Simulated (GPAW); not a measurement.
# Screening of a field by InCl3 monolayer

How does InCl3 monolayer screen a perpendicular field?

Main program and level: GPAW 26.7.0; GPAW, PAW setups; layer in a repeated cell with vacuum, relaxation of atoms and in-plane cell, in the first sound run; inputs show where later runs differ.

## (1) The structure

The cell holds 8 atoms: 6 Cl and 2 In. Its edges and angles: a = 6.052 Å, b = 6.052 Å, c = 16.759 Å, α = 90.0°, β = 90.0°, γ = 120.0°. Vacuum lies along c.

Coordinates:

```cif
data_structure
_symmetry_space_group_name_H-M 'P 1'
_symmetry_Int_Tables_number 1
_cell_length_a 6.0515
_cell_length_b 6.0515
_cell_length_c 16.7595
_cell_angle_alpha 90.000
_cell_angle_beta 90.000
_cell_angle_gamma 120.000
_cell_volume 531.52
loop_
_atom_site_label
_atom_site_type_symbol
_atom_site_fract_x
_atom_site_fract_y
_atom_site_fract_z
_atom_site_occupancy
Cl1 Cl 0.64000 0.00000 0.41767 1
Cl2 Cl 0.00000 0.64000 0.41767 1
Cl3 Cl 0.36000 0.36000 0.41767 1
In4 In 0.33333 0.66667 0.50000 1
In5 In 0.66667 0.33333 0.50000 1
Cl6 Cl 0.36000 0.00000 0.58233 1
Cl7 Cl 0.00000 0.36000 0.58233 1
Cl8 Cl 0.64000 0.64000 0.58233 1
```

## (2) Relaxing the atoms

Forces are removed first; all later runs use this geometry.

Input file run.py:

```python
import json
import numpy as np
from ase import Atoms
from ase.filters import FrechetCellFilter
from ase.optimize import BFGS
from gpaw import GPAW, PW

slab = Atoms(
    ['Cl', 'Cl', 'Cl', 'In', 'In', 'Cl', 'Cl', 'Cl'],
    positions=[
        [3.87296, 0.00000, 7.00000],
        [-1.93648, 3.35408, 7.00000],
        [1.08927, 1.88667, 7.00000],
        [-0.00000, 3.49384, 8.37974],
        [3.02575, 1.74692, 8.37974],
        [2.17854, 0.00000, 9.75948],
        [-1.08927, 1.88667, 9.75948],
        [1.93648, 3.35408, 9.75948]],
    cell=[[6.0515, 0.0, 0.0], [-3.02575, 5.24075, 0.0], [0.0, 0.0, 16.7595]],
    pbc=[True, True, True])

slab.calc = GPAW(mode=PW(600), xc='PBE', kpts={'size': (6, 6, 1), 'gamma': True},
                 occupations={'name': 'fermi-dirac', 'width': 0.05}, nbands='160%',
                 convergence={'density': 1e-05}, maxiter=200,
                 symmetry={'tolerance': 1e-3}, txt='slab.txt')
result = {}
# The in-plane cell is free; stress needs a cell that repeats along all three vectors
path = []
opt = BFGS(FrechetCellFilter(slab, mask=[1, 1, 0, 0, 0, 1]), maxstep=0.2)
opt.attach(lambda: path.append((slab.get_potential_energy(), slab.positions.tolist(), slab.get_forces().tolist())))
result['relaxed'] = bool(opt.run(fmax=0.02, steps=45))
result['path'] = path
result['cell'] = slab.cell.tolist()
print('in-plane lattice', slab.cell.cellpar().round(4)[[0, 1, 5]])
energy = slab.get_potential_energy()
fermi = slab.calc.get_fermi_level()
v = slab.calc.get_electrostatic_potential().mean((0, 1)) - fermi
n = slab.calc.get_pseudo_density().mean((0, 1))
L = slab.cell[2, 2]
z = np.arange(len(v)) * L / len(v)
low, high = slab.positions[:, 2].min(), slab.positions[:, 2].max()
below, above = np.interp([low - 4.8, high + 4.8], z, v)
slopes = [np.interp(x, z, np.gradient(v, z)) for x in (low - 4.8, high + 4.8)]
eps = np.array([[slab.calc.get_eigenvalues(k, s) for k in range(len(slab.calc.get_ibz_k_points()))]
                for s in range(slab.calc.get_number_of_spins())]) - fermi
top, bottom = eps[eps < 0].max(), eps[eps > 0].min()
dipole = slab.get_dipole_moment()[2]
print(f'energy {energy:.4f} eV, Fermi level {fermi:.4f} eV, dipole {dipole:.5f} e A')
print(f'potential 4.8 A off the faces, from the Fermi level: lower {below:.4f} eV, upper {above:.4f} eV')
print(f'slope of the potential there: lower {slopes[0]:.5f}, upper {slopes[1]:.5f} eV/A')
print(f'nearest levels on the mesh: {top:.4f} and {bottom:.4f} eV')
print('magnetic moment', round(slab.get_magnetic_moment(), 3))
result.update(energy=energy, fermi=fermi, dipole=dipole, below=below, above=above, slopes=slopes, edges=[top, bottom],
              z=z.tolist(), v=v.tolist(), n=n.tolist(), positions=slab.positions.tolist(),
              forces=slab.get_forces(apply_constraint=False).tolist(), moments=slab.get_magnetic_moments().tolist())
json.dump(result, open('result.json', 'w'))
```

On the command line:

```bash
> OMP_NUM_THREADS=1 OPENBLAS_NUM_THREADS=1 python run.py
```

Output:

```text
Step          Energy          fmax
BFGS:    0      -23.484891        2.431013
BFGS:    1      -24.059208        1.976308
BFGS:    2      -25.012951        0.774874
BFGS:    3      -25.075125        0.518627
BFGS:    4      -25.090601        0.417233
BFGS:    5      -25.112036        0.308329
BFGS:    6      -25.159131        0.378933
BFGS:    7      -25.226216        0.394422
BFGS:    8      -25.287788        0.281258
BFGS:    9      -25.312872        0.144154
BFGS:   10      -25.316299        0.118203
BFGS:   11      -25.317837        0.111723
BFGS:   12      -25.321186        0.103287
BFGS:   13      -25.327947        0.110815
BFGS:   14      -25.336877        0.097291
BFGS:   15      -25.343219        0.042176
BFGS:   16      -25.344665        0.008750
in-plane lattice [  6.5635   6.5635 120.    ]
energy -25.3447 eV, Fermi level -3.3837 eV, dipole -0.00051 e A
potential 4.8 A off the faces, from the Fermi level: lower 6.3548 eV, upper 6.3555 eV
slope of the potential there: lower -0.00019, upper -0.00014 eV/A
nearest levels on the mesh: -1.8629 and 1.9375 eV
magnetic moment 0.0
```

Elapsed: 40 min, on 1 thread of Arm Neoverse V2, shared host; peak memory 0.89 GiB.

Numbers from this step:

```yaml
dipole_along_the_normal: -5.05e-4 e·Å
levels_nearest_the_fermi_level_on_the_mesh: -1.863, 1.938 eV from the Fermi level
```

The electrostatic potential energy of an electron (without an applied field's), less the Fermi level, planar mean by z:

| z (Å) | electrostatic potential energy of an electron (without an applied field's), less the Fermi level, planar mean (eV) |
| --- | --- |
| 0 | 6.36 |
| 1 | 6.35 |
| 2 | 6.35 |
| 3 | 6.35 |
| 4 | 6.35 |
| 5 | 6.30 |
| 6 | 4.69 |
| 7 | -10.7 |
| 8 | -4.09 |
| 9 | -1.65 |
| 10 | -8.92 |
| 11 | 5.63 |
| 12 | 6.33 |
| 13 | 6.35 |
| 14 | 6.36 |
| 15 | 6.36 |
| 16 | 6.36 |

The pseudo valence density, planar mean oscillates, so the rows of the table below give means over windows of 0.5 Å about each position, cut where the curve ends. Its maxima inside the range that stand out by 2 % of the span (Å: e/Å³): 7.16: 0.407, 8.38: 0.742, 9.60: 0.407. Its minima: 7.68: 0.305, 9.08: 0.305.

Pseudo valence density, planar mean against z; means over each step:

z (Å), pseudo valence density, planar mean (e/Å³) and a bar:
```
      3.5      0.000 
      4.0      0.000 
      4.5      0.001 
      5.0      0.004 
      5.5      0.023 #
      6.0      0.117 ######
      6.5      0.318 ###############
      7.0      0.381 ##################
      7.5      0.353 #################
      8.0      0.447 ######################
      8.5      0.622 ##############################
      9.0      0.338 ################
      9.5      0.387 ###################
     10.0      0.365 ##################
     10.5      0.222 ###########
     11.0      0.056 ###
     11.5      0.010 
     12.0      0.002 
     12.5      0.000 
     13.0      0.000
```

The relaxation lowered the energy of the cell by 1.86 eV (energies extrapolated to zero smearing; the optimiser's log prints free energies). The largest force left on a free atom is 0.0071 eV/Å.

## (3) The slab's potential

The work function is the vacuum plateau of the electrostatic potential less the Fermi level; a dipole layer lets the two faces have plateaus of their own.

This step: GPAW, PAW setups; slab in vacuum (GPAW 26.7.0).

The cell differs from the one that the last finished run ended in (c 16.759 → 16.925 Å).

Input file run.py:

```python
import json
import numpy as np
from ase import Atoms
from gpaw import GPAW, PW

slab = Atoms(
    ['Cl', 'Cl', 'Cl', 'In', 'In', 'Cl', 'Cl', 'Cl'],
    positions=[
        [4.18611, 0.00000, 7.00000],
        [-2.09305, 3.62527, 7.00000],
        [1.18871, 2.05890, 7.00000],
        [0.00000, 3.78946, 8.46242],
        [3.28176, 1.89473, 8.46242],
        [2.37741, -0.00000, 9.92485],
        [-1.18871, 2.05890, 9.92485],
        [2.09305, 3.62527, 9.92485]],
    cell=[[6.56352, 0.0, 0.0], [-3.28176, 5.68417, 0.0], [0.0, 0.0, 16.9248]],
    pbc=[True, True, False])

slab.calc = GPAW(mode=PW(400), xc='PBE', kpts={'size': (6, 6, 1), 'gamma': True},
                 occupations={'name': 'fermi-dirac', 'width': 0.05}, nbands='160%',
                 convergence={'density': 1e-05}, maxiter=200,
                 poissonsolver={'dipolelayer': 'xy'},
                 symmetry={'tolerance': 1e-3}, txt='slab.txt')
result = {}
energy = slab.get_potential_energy()
fermi = slab.calc.get_fermi_level()
v = slab.calc.get_electrostatic_potential().mean((0, 1)) - fermi
n = slab.calc.get_pseudo_density().mean((0, 1))
L = slab.cell[2, 2]
z = np.arange(len(v)) * L / len(v)
low, high = slab.positions[:, 2].min(), slab.positions[:, 2].max()
below, above = np.interp([low - 4.8, high + 4.8], z, v)
slopes = [np.interp(x, z, np.gradient(v, z)) for x in (low - 4.8, high + 4.8)]
eps = np.array([[slab.calc.get_eigenvalues(k, s) for k in range(len(slab.calc.get_ibz_k_points()))]
                for s in range(slab.calc.get_number_of_spins())]) - fermi
top, bottom = eps[eps < 0].max(), eps[eps > 0].min()
dipole = slab.get_dipole_moment()[2]
print(f'energy {energy:.4f} eV, Fermi level {fermi:.4f} eV, dipole {dipole:.5f} e A')
print(f'potential 4.8 A off the faces, from the Fermi level: lower {below:.4f} eV, upper {above:.4f} eV')
print(f'slope of the potential there: lower {slopes[0]:.5f}, upper {slopes[1]:.5f} eV/A')
print(f'nearest levels on the mesh: {top:.4f} and {bottom:.4f} eV')
print('magnetic moment', round(slab.get_magnetic_moment(), 3))
result.update(energy=energy, fermi=fermi, dipole=dipole, below=below, above=above, slopes=slopes, edges=[top, bottom],
              z=z.tolist(), v=v.tolist(), n=n.tolist(), positions=slab.positions.tolist(),
              forces=slab.get_forces(apply_constraint=False).tolist(), moments=slab.get_magnetic_moments().tolist())
json.dump(result, open('result.json', 'w'))
```

Output:

```text
energy -24.8651 eV, Fermi level -3.2848 eV, dipole 0.00149 e A
potential 4.8 A off the faces, from the Fermi level: lower 6.2312 eV, upper 6.2245 eV
slope of the potential there: lower -0.00012, upper 0.00012 eV/A
nearest levels on the mesh: -1.9915 and 1.8047 eV
magnetic moment 0.0
```

The job ended after 74 s (1 thread; peak memory 0.36 GiB).

This step gave:

```yaml
dipole_along_the_normal: 0.001487 e·Å
levels_nearest_the_fermi_level_on_the_mesh: -1.992, 1.805 eV from the Fermi level
upper_work_function: 6.224 eV
lower_work_function: 6.231 eV
upper_ionisation_energy: 8.216 eV
```

Electrostatic potential energy of an electron (without an applied field's), less the Fermi level, planar mean against z:

z (Å), electrostatic potential energy of an electron (without an applied field's), less the Fermi level, planar mean (eV) and a bar from the least value:
```
      0.0        6.2 ##############################
      0.5        6.2 ##############################
      1.0        6.2 ##############################
      1.5        6.2 ##############################
      2.0        6.2 ##############################
      2.5        6.2 ##############################
      3.0        6.2 ##############################
      3.5        6.2 ##############################
      4.0        6.2 ##############################
      4.5        6.2 ##############################
      5.0        6.2 ##############################
      5.5        6.0 ##############################
      6.0        5.0 ############################
      6.5       -0.4 ###################
      7.0      -11.2 
      7.5       -2.8 ##############
      8.0       -3.2 ##############
      8.5       -7.5 ######
      9.0       -2.4 ###############
      9.5       -4.0 ############
     10.0      -10.5 #
     10.5        1.0 #####################
     11.0        5.3 ############################
     11.5        6.0 ##############################
     12.0        6.2 ##############################
     12.5        6.2 ##############################
     13.0        6.2 ##############################
     13.5        6.2 ##############################
     14.0        6.2 ##############################
     14.5        6.2 ##############################
     15.0        6.2 ##############################
     15.5        6.2 ##############################
     16.0        6.2 ##############################
     16.5        6.2 ##############################
```

Pseudo valence density, planar mean against z:

| z (Å) | pseudo valence density, planar mean (e/Å³) |
| --- | --- |
| 0.00 | 1.9e-6 |
| 0.63 | -1.7e-6 |
| 1.06 | -1.7e-6 |
| 1.69 | 1.9e-6 |
| 2.33 | -1.2e-6 |
| 2.96 | 4.5e-6 |
| 3.38 | 1.3e-5 |
| 4.02 | 9.6e-5 |
| 4.65 | 8.1e-4 |
| 5.29 | 0.00701 |
| 5.71 | 0.0302 |
| 6.35 | 0.221 |
| 6.98 | 0.359 |
| 7.40 | 0.400 |
| 8.04 | 0.373 |
| 8.67 | 0.593 |
| 9.31 | 0.338 |
| 9.73 | 0.399 |
| 10.37 | 0.332 |
| 11.00 | 0.0617 |
| 11.42 | 0.0145 |
| 12.06 | 0.00166 |
| 12.69 | 2.0e-4 |
| 13.33 | 2.2e-5 |
| 13.75 | 4.4e-6 |
| 14.39 | 2.5e-6 |
| 15.02 | -1.5e-6 |
| 15.66 | 1.9e-6 |
| 16.08 | 1.8e-6 |
| 16.71 | -1.7e-6 |

The layer is gapped, so the Fermi level lies somewhere inside the gap, set by smearing and numerics, and these work functions are no property of the material; the band edges below the vacuum level are. The potential is flat to 1.2e-4 eV/Å where it is read, so the vacuum is wide enough.

## (4) Field on

A uniform field along the normal polarises the slab; the atoms stay fixed, so this is the electronic response alone.

run.py: that of step 3 with these lines changed.

```diff
@@ -4,2 +4,3 @@
 from gpaw import GPAW, PW
+from gpaw.external import ConstantElectricField
 
@@ -23,2 +24,3 @@
                  poissonsolver={'dipolelayer': 'xy'},
+                 external=ConstantElectricField(-0.2, [0, 0, 1]),
                  symmetry={'tolerance': 1e-3}, txt='slab.txt')
```

Output:

```text
energy -24.8815 eV, Fermi level -3.3299 eV, dipole -0.16418 e A
potential 4.8 A off the faces, from the Fermi level: lower 5.8753 eV, upper 6.6717 eV
slope of the potential there: lower -0.00010, upper 0.00013 eV/A
nearest levels on the mesh: -1.9361 and 1.8472 eV
magnetic moment 0.0
```

The job ended after 3 min (1 thread; peak memory 0.56 GiB).

This step gave:

```
dipole along the normal                                         : -0.1642 e·Å
levels nearest the Fermi level on the mesh                      : -1.936, 1.847 eV from the Fermi level
potential below the slab, the applied field's own ramp left out : 5.875 eV from the Fermi level
potential above the slab, the applied field's own ramp left out : 6.672 eV from the Fermi level
```

Electrostatic potential energy of an electron (without an applied field's), less the Fermi level, planar mean against z:

| z (Å) | electrostatic potential energy of an electron (without an applied field's), less the Fermi level, planar mean (eV) |
| --- | --- |
| 0.0 | 6.27 |
| 0.5 | 5.88 |
| 1.0 | 5.88 |
| 1.5 | 5.88 |
| 2.0 | 5.88 |
| 2.5 | 5.88 |
| 3.0 | 5.88 |
| 3.5 | 5.87 |
| 4.0 | 5.87 |
| 4.5 | 5.87 |
| 5.0 | 5.84 |
| 5.5 | 5.66 |
| 6.0 | 4.65 |
| 6.5 | -0.640 |
| 7.0 | -11.4 |
| 7.5 | -2.95 |
| 8.0 | -3.24 |
| 8.5 | -7.47 |
| 9.0 | -2.29 |
| 9.5 | -3.83 |
| 10.0 | -10.2 |
| 10.5 | 1.39 |
| 11.0 | 5.68 |
| 11.5 | 6.48 |
| 12.0 | 6.64 |
| 12.5 | 6.66 |
| 13.0 | 6.67 |
| 13.5 | 6.67 |
| 14.0 | 6.67 |
| 14.5 | 6.67 |
| 15.0 | 6.67 |
| 15.5 | 6.67 |
| 16.0 | 6.67 |
| 16.5 | 6.67 |

Force by atom:

| atom | x (eV/Å) | y (eV/Å) | z (eV/Å) | size |
| --- | --- | --- | --- | --- |
| Cl1 | -0.007 | 0.000 | 0.041 | 0.041 |
| Cl2 | 0.003 | -0.006 | 0.041 | 0.041 |
| Cl3 | 0.003 | 0.006 | 0.041 | 0.041 |
| In4 | 0.000 | 0.000 | -0.155 | 0.155 |
| In5 | 0.000 | 0.000 | -0.155 | 0.155 |
| Cl6 | -0.025 | 0.000 | 0.062 | 0.067 |
| Cl7 | 0.012 | -0.021 | 0.062 | 0.067 |
| Cl8 | 0.012 | 0.021 | 0.062 | 0.067 |

The dipole is now -0.164 e Å, against 0.0015 in the run without a field.

## (5) In a field

run.py: that of step 4 with these lines changed.

```diff
@@ -24,3 +24,3 @@
                  poissonsolver={'dipolelayer': 'xy'},
-                 external=ConstantElectricField(-0.2, [0, 0, 1]),
+                 external=ConstantElectricField(-0.1, [0, 0, 1]),
                  symmetry={'tolerance': 1e-3}, txt='slab.txt')
```

Output:

```text
energy -24.8692 eV, Fermi level -3.3913 eV, dipole -0.08209 e A
potential 4.8 A off the faces, from the Fermi level: lower 6.1354 eV, upper 6.5336 eV
slope of the potential there: lower -0.00011, upper 0.00012 eV/A
nearest levels on the mesh: -1.8827 and 1.9104 eV
magnetic moment 0.0
```

Wall time 3.1 min (1 thread); peak memory 0.56 GiB.

This step gave:

* dipole along the normal: -0.08209 e·Å
* levels nearest the Fermi level on the mesh: -1.883, 1.910 eV from the Fermi level
* potential below the slab, the applied field's own ramp left out: 6.135 eV from the Fermi level
* potential above the slab, the applied field's own ramp left out: 6.534 eV from the Fermi level

Table of electrostatic potential energy of an electron (without an applied field's), less the Fermi level, planar mean by z:

| z (Å) | electrostatic potential energy of an electron (without an applied field's), less the Fermi level, planar mean (eV) |
| --- | --- |
| 0 | 6.33 |
| 1 | 6.14 |
| 2 | 6.14 |
| 3 | 6.14 |
| 4 | 6.13 |
| 5 | 6.09 |
| 6 | 4.89 |
| 7 | -11.2 |
| 8 | -3.15 |
| 9 | -2.27 |
| 10 | -10.3 |
| 11 | 5.55 |
| 12 | 6.50 |
| 13 | 6.53 |
| 14 | 6.53 |
| 15 | 6.53 |
| 16 | 6.53 |

Force by atom:

| atom | x (eV/Å) | y (eV/Å) | z (eV/Å) | size |
| --- | --- | --- | --- | --- |
| Cl1 | 0.0006 | 0.0001 | 0.0162 | 0.0162 |
| Cl2 | -0.0003 | 0.0005 | 0.0162 | 0.0162 |
| Cl3 | -0.0003 | -0.0005 | 0.0162 | 0.0162 |
| In4 | 0.0000 | -0.0001 | -0.0772 | 0.0772 |
| In5 | 0.0000 | 0.0000 | -0.0772 | 0.0772 |
| Cl6 | -0.0162 | 0.0000 | 0.0354 | 0.0390 |
| Cl7 | 0.0081 | -0.0140 | 0.0354 | 0.0389 |
| Cl8 | 0.0081 | 0.0141 | 0.0355 | 0.0390 |

The dipole is now -0.0821 e Å, against 0.0015 in the run without a field.

## (6) In a field

run.py: that of step 5 with these lines changed.

```diff
@@ -24,3 +24,3 @@
                  poissonsolver={'dipolelayer': 'xy'},
-                 external=ConstantElectricField(-0.1, [0, 0, 1]),
+                 external=ConstantElectricField(-0.05, [0, 0, 1]),
                  symmetry={'tolerance': 1e-3}, txt='slab.txt')
```

Output:

```text
energy -24.8661 eV, Fermi level -3.4186 eV, dipole -0.04105 e A
potential 4.8 A off the faces, from the Fermi level: lower 6.2622 eV, upper 6.4613 eV
slope of the potential there: lower -0.00011, upper 0.00012 eV/A
nearest levels on the mesh: -1.8572 and 1.9382 eV
magnetic moment 0.0
```

It took 3 min on 1 thread; peak memory 0.56 GiB.

## (7) In a field

run.py: that of step 6 with these lines changed.

```diff
@@ -24,3 +24,3 @@
                  poissonsolver={'dipolelayer': 'xy'},
-                 external=ConstantElectricField(-0.05, [0, 0, 1]),
+                 external=ConstantElectricField(0.05, [0, 0, 1]),
                  symmetry={'tolerance': 1e-3}, txt='slab.txt')
```

Output:

```text
energy -24.8661 eV, Fermi level -3.4185 eV, dipole 0.04103 e A
potential 4.8 A off the faces, from the Fermi level: lower 6.4612 eV, upper 6.2622 eV
slope of the potential there: lower -0.00012, upper 0.00011 eV/A
nearest levels on the mesh: -1.8572 and 1.9382 eV
magnetic moment 0.0
```

Run time: 3.1 min. Hardware: 1 thread; peak memory 0.56 GiB.

Table of electrostatic potential energy of an electron (without an applied field's), less the Fermi level, planar mean by z:

| z (Å) | electrostatic potential energy of an electron (without an applied field's), less the Fermi level, planar mean (eV) |
| --- | --- |
| 0.0 | 6.36 |
| 0.5 | 6.46 |
| 1.0 | 6.46 |
| 1.5 | 6.46 |
| 2.0 | 6.46 |
| 2.5 | 6.46 |
| 3.0 | 6.46 |
| 3.5 | 6.46 |
| 4.0 | 6.46 |
| 4.5 | 6.45 |
| 5.0 | 6.42 |
| 5.5 | 6.23 |
| 6.0 | 5.19 |
| 6.5 | -0.165 |
| 7.0 | -11.0 |
| 7.5 | -2.68 |
| 8.0 | -3.07 |
| 8.5 | -7.39 |
| 9.0 | -2.30 |
| 9.5 | -3.94 |
| 10.0 | -10.4 |
| 10.5 | 1.08 |
| 11.0 | 5.31 |
| 11.5 | 6.09 |
| 12.0 | 6.23 |
| 12.5 | 6.26 |
| 13.0 | 6.26 |
| 13.5 | 6.26 |
| 14.0 | 6.26 |
| 14.5 | 6.26 |
| 15.0 | 6.26 |
| 15.5 | 6.26 |
| 16.0 | 6.26 |
| 16.5 | 6.26 |

## (8) In a field

run.py: that of step 7 with these lines changed.

```diff
@@ -24,3 +24,3 @@
                  poissonsolver={'dipolelayer': 'xy'},
-                 external=ConstantElectricField(0.05, [0, 0, 1]),
+                 external=ConstantElectricField(0.1, [0, 0, 1]),
                  symmetry={'tolerance': 1e-3}, txt='slab.txt')
```

Output:

```text
energy -24.8692 eV, Fermi level -3.3912 eV, dipole 0.08207 e A
potential 4.8 A off the faces, from the Fermi level: lower 6.5335 eV, upper 6.1354 eV
slope of the potential there: lower -0.00012, upper 0.00011 eV/A
nearest levels on the mesh: -1.8828 and 1.9103 eV
magnetic moment 0.0
```

Run time: 3 min. Hardware: 1 thread; peak memory 0.56 GiB.

The electrostatic potential energy of an electron (without an applied field's), less the Fermi level, planar mean by z:

| z (Å) | electrostatic potential energy of an electron (without an applied field's), less the Fermi level, planar mean (eV) |
| --- | --- |
| 0 | 6.33 |
| 1 | 6.53 |
| 2 | 6.53 |
| 3 | 6.53 |
| 4 | 6.53 |
| 5 | 6.49 |
| 6 | 5.26 |
| 7 | -11.0 |
| 8 | -3.08 |
| 9 | -2.35 |
| 10 | -10.5 |
| 11 | 5.19 |
| 12 | 6.10 |
| 13 | 6.13 |
| 14 | 6.14 |
| 15 | 6.14 |
| 16 | 6.14 |

The dipole is now 0.0821 e Å, against 0.0015 in the run without a field.

(Part 1 of 2 ends here.)

[Logs are printed without paths, hosts, clocks, repeated set-up lines and the standing remarks that a program may print on its own settings, such as how far it seeks lower states.]

[Hosts, paths, dates, database ids (printed as entryN), source tags and the programs' standing remarks are cut or masked in the printed files.]
